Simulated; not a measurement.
# HfTe2 monolayer (1T) under uniaxial strain along the armchair direction, normal to a, with the width clamped, part 2 of 3

Wanted: the shifts of the zone-centre modes of HfTe2 monolayer (1T) with strain.

DFT PBEsol, scalar-relativistic, plane waves, PAW; PAW set soft_1.

So far. Step 4 (Tight relaxation): The largest force component left is 0.0058 meV/Å, within the tolerances set.

## Step 5: Zone-centre response at rest

The force constants come from the linear response of the density to a displacement.

The modes at rest are the reference of the series.

Contents of input.yaml:

```yaml
crystal:
  lattice:
    - [3.8802843735, 0.0, 0.0]
    - [-1.9401421868, 3.3604248414, 0.0]
    - [0.0, 0.0, 30.424]
  atoms:
    - { symbol: Hf, position: [0.0, 0.0, 0.328687878] }
    - { symbol: Te, position: [0.3333333333, 0.6666666667, 0.3872389962] }
    - { symbol: Te, position: [0.6666666667, 0.3333333333, 0.2701367598] }
  periodic: [true, true, false]
kpoints:
  mp_grid: { grid: [12, 12, 1] }
hamiltonian:
  xc: pbesol
  pseudopotentials: { kind: paw, paw: { folder: soft_1 }, xc_functional: pbe }
scf:
  occupations: { method: methfessel_paxton, width: 0.2 }
output:
  eigenvalues: true
phonons:
  method: dfpt
```

On the command line:

```console
$ dft run input.yaml --threads 4 --pin off --max-ram 16384MiB --backend cpu --events-out ev --progress --plain --runs-dir out
```

Numbers of over 12 decimals in the logs are rounded to 6 here.

Log:

```text
Warning: crystal.symmetry: narrowed to the stabiliser of the run's FFT grids — unitary ops 12 → 6. A phonons.method: dfpt run fills in the rows of the dynamical matrix that it does not solve by its symmetry operations, which is exact only for operations that map its FFT grids onto themselves: filled in by any other, the frequencies could depend on the order in which like atoms are typed, or, by more than the grids' own error, on where the crystal sits among the grids' points. Excluded: 6 operations. The run can therefore solve more perturbations, solve them on more k-points, or both, and cost more. [rest of the remark cut]
[...]
Crystal: 3 atoms, lattice volume = 396.711 Å³
Basis set: ecut = 420 eV, 7853 PW (Γ), exchange–correlation on 54×54×432 points (8 copies of the dense FFT grid, shifted against one another)
Bands: 35, of which v1, the nominal top of the filled ones, is band 29 counted from 1 (28 counted from 0)
Symmetry: 12 space group operations
k-points: 43 of 144 (irreducible under 2 space group operations, time reversal used)
[...]
SCF iter  11: F=-29404.317226 eV  HF=-29404.317226 eV  |F-HF|=6.40e-10  |Δ(HF+E_count)|=   3.09e-9  S|Δr|=    0.00e0  Δρ=3.96e-8  dr2=4.01e-12  ethr=1.00e-12  ⟨swp⟩=21.1  Hψ=14203  notcnv=0
SCF 1 converged in 11 iterations: F = -29404.317226 eV  dr2 = 4.01e-12
[...]
DFPT response loops at Γ: preconditioner auto → none (partly filled bands, converged f_vac=0.756); β = 0.50; Broyden in place of MSR1
SCF converged after 11 iterations
[...]
Free energy (F): -29404.317226 eV
[...]
Internal energy: -29404.316014 eV  (E = F + TS)
E sigma→0 (E₀):  -29404.316923 eV
Entropy (-TS):   -0.001213 eV (-0.404 meV/atom)
Fermi energy:    -4.760967 eV
[...]
--- Band table (eV; the first three rows and the last of 43) ---
  k-point 0: bands = [... 25 lower, -6.7000, -6.2968, -4.2022, -4.2022, -3.8184, -3.7608, -3.7608, -0.8105, ... 2 higher]
  k-point 1: bands = [... 25 lower, -6.6768, -6.0125, -5.0804, -4.6416, -3.8574, -3.3275, -3.3265, -0.9699 (-0.9699°), ... 2 higher]
  k-point 2: bands = [... 25 lower, -6.6341, -6.3379, -5.8052, -5.1533, -4.0691, -2.9715, -2.8458, -1.4307 (-1.4307°), ... 2 higher]
  k-point 42: bands = [... 25 lower, -7.6387, -7.3505, -7.2350, -6.5706, -3.2698, -3.0581, -2.0523, -1.4979, ... 2 higher]
  ° read free of the cell's end (the report's vacuum.weakly_bound_levels)
--- Phonons (Γ-DFPT): 6 representative perturbations + reference, on 43 of 144 k-points (Σ response iterations 27) ---
  ASR residual: 9.548e-5 → 0.000e0 eV/Å²; symmetrization residual: 1.482e-4 eV/Å²
  The last average, over the group as it would stand without the narrowing to the FFT grids, took up to 1.851e-5 eV/Å² of the zone centre's force constants
  ASR residual per site (eV/Å²): 5.46e-6 2.52e-5 9.55e-5
  Γ frequencies (cm⁻¹): 0.00 0.00 0.00 101.05 101.05 102.24 102.24 142.60 182.10
  non-analytic LO–TO correction: not included (Born effective charges unavailable; polar crystals: no LO–TO splitting at Γ)
```

It took 2.3 min on 4 threads of Arm Neoverse V1, shared host; peak memory 2.1 GiB.

Numbers from this step:

```
sum-rule residual before enforcement                    : 9.55e-5 eV/Å²
point group                                             : -3m
highest optical mode at the zone centre (no LO-TO term) : 182.1 cm⁻¹
lowest optical zone-centre mode                         : 101.0 cm⁻¹
```

Patterns of degenerate modes are one choice out of their space. Modes at Γ, with each element's share of the kinetic energy:

```
mode  frequency (cm⁻¹)  symmetry  Hf %  Te %
   1               0.0  acoustic    41    59
   2               0.0  acoustic    41    59
   3               0.0  acoustic    41    59
   4             101.0        Eg     0   100
   5             101.0        Eg     0   100
   6             102.2        Eu    59    41
   7             102.2        Eu    59    41
   8             142.6       A1g     0   100
   9             182.1       A2u    59    41
```

Displacements in mode 5 (101.0 cm⁻¹), the largest set to 1:
```
Hf1  0.00  0.00  0.00
Te2  0.05 -1.00  0.00
Te3 -0.05  1.00  0.00
```

Displacements in mode 8 (142.6 cm⁻¹), the largest set to 1:
```
Hf1  0.00  0.00  0.00
Te2  0.00  0.00  1.00
Te3  0.00  0.00 -1.00
```

Before it was imposed, the acoustic sum rule was missed by 9.5e-5 eV/Å². Small misses are needed for a sound result but don't prove that mesh and cutoff are converged. The lowest optical mode is real, 101 cm⁻¹.

## Step 6: A member of the series: uniaxial strain of +5 % along the armchair direction, normal to a, with the width clamped

The cell takes a uniaxial strain of +5 % along the armchair direction, normal to a, with the width clamped. The cell is held, and the atoms relax in it.

input.yaml, the sections that differ from step 5:

```yaml
crystal:
  lattice:
    - [3.8802843735, 0.0, 0.0]
    - [-1.9401421868, 3.5284460834, 0.0]
    - [0.0, 0.0, 30.424]
  atoms:
    - { symbol: Hf, position: [0.0, 0.0, 0.328687878] }
    - { symbol: Te, position: [0.3297798212, 0.6595596424, 0.3860155392] }
    - { symbol: Te, position: [0.6702201788, 0.3404403576, 0.2713602168] }
  periodic: [true, true, false]
output:
  forces: true
  stress: true
  eigenvalues: true
relax:
  adjacent_minimum: "off"
  f_tol: 0.001
  max_steps: 60
# kpoints, hamiltonian, scf: as in step 5
# phonons: removed
```

Log:

```text
[...]
--- Relaxed structure (4 steps of the walk, 3 accepted, 0 SCFs on fresh bases) ---
  F+E_penalty+E_count = -29404.27427874 eV   max|allowed force component| = 2.791e-4 eV/Å
  cell:  # Å, volume = 416.5464 Å³
    - [3.8802843735, 2.7492795612218102e-11, 0.0]
    - [-1.940142186775, 3.528446, 0.0]
    - [0.0, 0.0, 30.424]
  atoms:
    - { symbol: Hf, position: [0, 0, 0.328687878] }
    - { symbol: Te, position: [0.329040, 0.658080, 0.385718] }
    - { symbol: Te, position: [0.670960, 0.341920, 0.271658] }
[key lines of the parts left out:]
SCF converged after 4 iterations
Free energy (F): -29404.274279 eV
Fermi energy:    -4.820588 eV
P = ½ c Tr σ = -1.1839 N/m
```

It took 42 s on 4 threads; peak memory 1 GiB.

Step by step:

```
step  energy less that of the first step (eV)  largest force component (eV/Å)
   1                                   0.0000                          0.0787
   2                                   0.0015                          0.1417
   3                                  -0.0008                          0.0036
   4                                  -0.0008                          0.0003
```

Relaxation step 2 was tried and not accepted.

The run keeps the 4 symmetry operations that it works with, so distortions that break them were not tested.

The atoms that moved most (Å):

```
atom     dx      dy      dz  length
 Te2  0.000  -0.005  -0.009   0.010
 Te3  0.000   0.005   0.009   0.010
```

The relaxed structure:

```cif
data_structure
_symmetry_space_group_name_H-M 'P 1'
_symmetry_Int_Tables_number 1
_cell_length_a 3.8803
_cell_length_b 4.0267
_cell_length_c 30.4240
_cell_angle_alpha 90.000
_cell_angle_beta 90.000
_cell_angle_gamma 118.805
_cell_volume 416.55
loop_
_atom_site_label
_atom_site_type_symbol
_atom_site_fract_x
_atom_site_fract_y
_atom_site_fract_z
_atom_site_occupancy
Hf1 Hf 0.00000 0.00000 0.32869 1
Te2 Te 0.32904 0.65808 0.38572 1
Te3 Te 0.67096 0.34192 0.27166 1
```

Numbers from this step:

| Item | Value |
| --- | --- |
| area per atom | 4.564 Å² |

The largest force component left is 0.28 meV/Å.

## Step 7: Zone-centre modes of the member: uniaxial strain of +5 % along the armchair direction, normal to a, with the width clamped

The zone-centre modes follow for uniaxial strain of +5 % along the armchair direction, normal to a, with the width clamped.

input.yaml, the sections that differ from step 6:

```yaml
crystal:
  lattice:
    - [3.8802843735, 0.0, 0.0]
    - [-1.9401421868, 3.5284460834, 0.0]
    - [0.0, 0.0, 30.424]
  atoms:
    - { symbol: Hf, position: [0.0, 0.0, 0.328687878] }
    - { symbol: Te, position: [0.3290401729, 0.6580803458, 0.3857178846] }
    - { symbol: Te, position: [0.6709598271, 0.3419196542, 0.2716578714] }
  periodic: [true, true, false]
output:
  eigenvalues: true
phonons:
  method: dfpt
# kpoints, hamiltonian, scf: as in step 6
# relax: removed
```

Log:

```text
[...]
Crystal: 3 atoms, lattice volume = 416.546 Å³
Basis set: ecut = 420 eV, 8205 PW (Γ), exchange–correlation on 54×54×432 points (8 copies of the dense FFT grid, shifted against one another)
Bands: 35, of which v1, the nominal top of the filled ones, is band 29 counted from 1 (28 counted from 0)
Symmetry: 4 space group operations
k-points: 43 of 144 (irreducible under 2 space group operations, time reversal used)
[...]
SCF iter  12: F=-29404.274279 eV  HF=-29404.274279 eV  |F-HF|=3.64e-11  |Δ(HF+E_count)|=  5.17e-10  S|Δr|=    0.00e0  Δρ=1.67e-8  dr2=1.41e-12  ethr=1.00e-12  ⟨swp⟩=20.5  Hψ=11352  notcnv=0
SCF 1 converged in 12 iterations: F = -29404.274279 eV  dr2 = 1.41e-12
[...]
SCF converged after 12 iterations
[...]
Free energy (F): -29404.274279 eV
[...]
Internal energy: -29404.273013 eV  (E = F + TS)
E sigma→0 (E₀):  -29404.273962 eV
Entropy (-TS):   -0.001265 eV (-0.422 meV/atom)
Fermi energy:    -4.820591 eV
[...]
--- Band table (eV; the first three rows and the last of 43) ---
  k-point 0: bands = [... 25 lower, -6.8205, -6.1636, -4.6958, -4.3361, -4.1408, -3.7989, -3.7987, -0.9537 (-0.9541°), ... 2 higher]
  k-point 1: bands = [... 25 lower, -6.7941, -5.9869, -5.4929, -4.6950, -4.0770, -3.4333, -3.4261, -1.2202 (-1.2202°), ... 2 higher]
  k-point 2: bands = [... 25 lower, -6.7339, -6.6194, -5.8100, -5.1502, -4.2665, -2.9851, -2.9820, -1.6556 (-1.6556°), ... 2 higher]
  k-point 42: bands = [... 25 lower, -7.6891, -7.2927, -7.2526, -6.5727, -3.5146, -3.1770, -2.1993, -1.6701, ... 2 higher]
  ° read free of the cell's end (the report's vacuum.weakly_bound_levels)
[...]
ASR residual: 3.923e-4 → 0.000e0 eV/Å²; symmetrization residual: 3.941e-5 eV/Å²
[...]
ASR residual per site (eV/Å²): 3.92e-4 2.42e-4 3.28e-5
  Γ frequencies (cm⁻¹): 0.00 0.00 0.00 90.90 96.92 101.20 101.77 138.04 175.24
[...]
```

Wall time 3.3 min (4 threads); peak memory 2.2 GiB; 13 min of CPU time.

Numbers from this step:

* sum-rule residual before enforcement: 3.92e-4 eV/Å²
* point group: 2/m
* highest optical mode at the zone centre (no LO-TO term): 175.2 cm⁻¹
* lowest optical zone-centre mode: 90.9 cm⁻¹

Patterns of degenerate modes are one choice out of their space. The modes at Γ (shares of kinetic energy by element, %):

```
mode  frequency (cm⁻¹)  symmetry  Hf %  Te %
   1               0.0  acoustic    41    59
   2               0.0  acoustic    41    59
   3               0.0  acoustic    41    59
   4              90.9        Au    59    41
   5              96.9        Bu    59    41
   6             101.2        Ag     0   100
   7             101.8        Bg     0   100
   8             138.0        Ag     0   100
   9             175.2        Bu    59    41
```

Displacements in mode 4 (90.9 cm⁻¹), the largest set to 1:
```
Hf1  1.00  0.00  0.00
Te2 -0.70  0.00  0.00
Te3 -0.70  0.00  0.00
```

Displacements in mode 8 (138.0 cm⁻¹), the largest set to 1:
```
Hf1  0.00  0.00  0.00
Te2  0.00 -0.08  1.00
Te3  0.00  0.08 -1.00
```

The lowest optical mode is real, 90.9 cm⁻¹, and the highest lies at 175.2 cm⁻¹.

Between step 5 and this run (strain 5 %) the value for the highest optical mode at the zone centre (no LO-TO term) moves from 182 cm⁻¹ to 175 cm⁻¹ (-4 %).

## Step 8: A member of the series: uniaxial strain of -3 % along the armchair direction, normal to a, with the width clamped

The cell takes a uniaxial strain of -3 % along the armchair direction, normal to a, with the width clamped. The cell is held, and the atoms relax in it.

input.yaml, the sections that differ from step 7:

```yaml
crystal:
  lattice:
    - [3.8802843735, 0.0, 0.0]
    - [-1.9401421868, 3.2596120961, 0.0]
    - [0.0, 0.0, 30.424]
  atoms:
    - { symbol: Hf, position: [0.0, 0.0, 0.328687878] }
    - { symbol: Te, position: [0.3354061077, 0.6708122155, 0.3877898934] }
    - { symbol: Te, position: [0.6645938923, 0.3291877845, 0.2695858626] }
  periodic: [true, true, false]
output:
  forces: true
  stress: true
  eigenvalues: true
relax:
  adjacent_minimum: "off"
  f_tol: 0.001
  max_steps: 60
# kpoints, hamiltonian, scf: as in step 7
# phonons: removed
```

Log:

```text
[...]
Crystal: 3 atoms, lattice volume = 384.810 Å³
Basis set: ecut = 420 eV, 7553 PW (Γ), exchange–correlation on 54×54×432 points (8 copies of the dense FFT grid, shifted against one another)
Bands: 35, of which v1, the nominal top of the filled ones, is band 29 counted from 1 (28 counted from 0)
Symmetry: 4 space group operations
[...]
--- Relaxed structure (5 steps of the walk, 4 accepted, 0 SCFs on fresh bases) ---
  F+E_penalty+E_count = -29404.29701870 eV   max|allowed force component| = 5.006e-5 eV/Å
  cell:  # Å, volume = 384.8095 Å³
    - [3.8802843735, 2.976024267295874e-11, 0.0]
    - [-1.940142186775, 3.259612, 0.0]
    - [0.0, 0.0, 30.424]
  atoms:
    - { symbol: Hf, position: [0.0, 0.0, 0.328687878] }
    - { symbol: Te, position: [0.336581, 0.673163, 0.388076] }
    - { symbol: Te, position: [0.663419, 0.326837, 0.269300] }
[key lines of the parts left out:]
SCF converged after 5 iterations
Free energy (F): -29404.297019 eV
Fermi energy:    -4.755045 eV
P = ½ c Tr σ = 1.0049 N/m
```

Run time: 50 s. Hardware: 4 threads; peak memory 0.97 GiB; 3.3 min of CPU time.

Relaxation path:

```
step  energy less that of the first step (eV)  largest force component (eV/Å)
   1                                   0.0000                          0.0882
   2                                   0.0018                          0.1629
   3                                  -0.0011                          0.0036
   4                                  -0.0011                          0.0026
   5                                  -0.0011                          0.0001
```

Relaxation step 2 was tried and not accepted.

The run keeps the 4 symmetry operations that it works with, so distortions that break them were not tested.

The atoms that moved most (Å):

```
atom     dx      dy      dz  length
 Te3  0.000  -0.008  -0.009   0.012
 Te2  0.000   0.008   0.009   0.012
```

Final coordinates:

```
Hf Te
1.0
     3.88028    0.00000    0.00000
    -1.94014    3.25961    0.00000
     0.00000    0.00000   30.42400
Hf Te
1 2
Direct
  0.00000 0.00000 0.32869
  0.33658 0.67316 0.38808
  0.66342 0.32684 0.26930
```

This step gave:

```yaml
area_per_atom: 4.216 Å²
```

The largest force component left is 0.050 meV/Å.

(Continued in part 3 of 3.)

[Logs are printed without paths, hosts, clocks, repeated set-up lines and the standing remarks that a program may print on its own settings, such as how far it seeks lower states.]

[Hosts, paths, dates, database ids (printed as entryN), source tags and the programs' standing remarks are cut or masked in the printed files.]
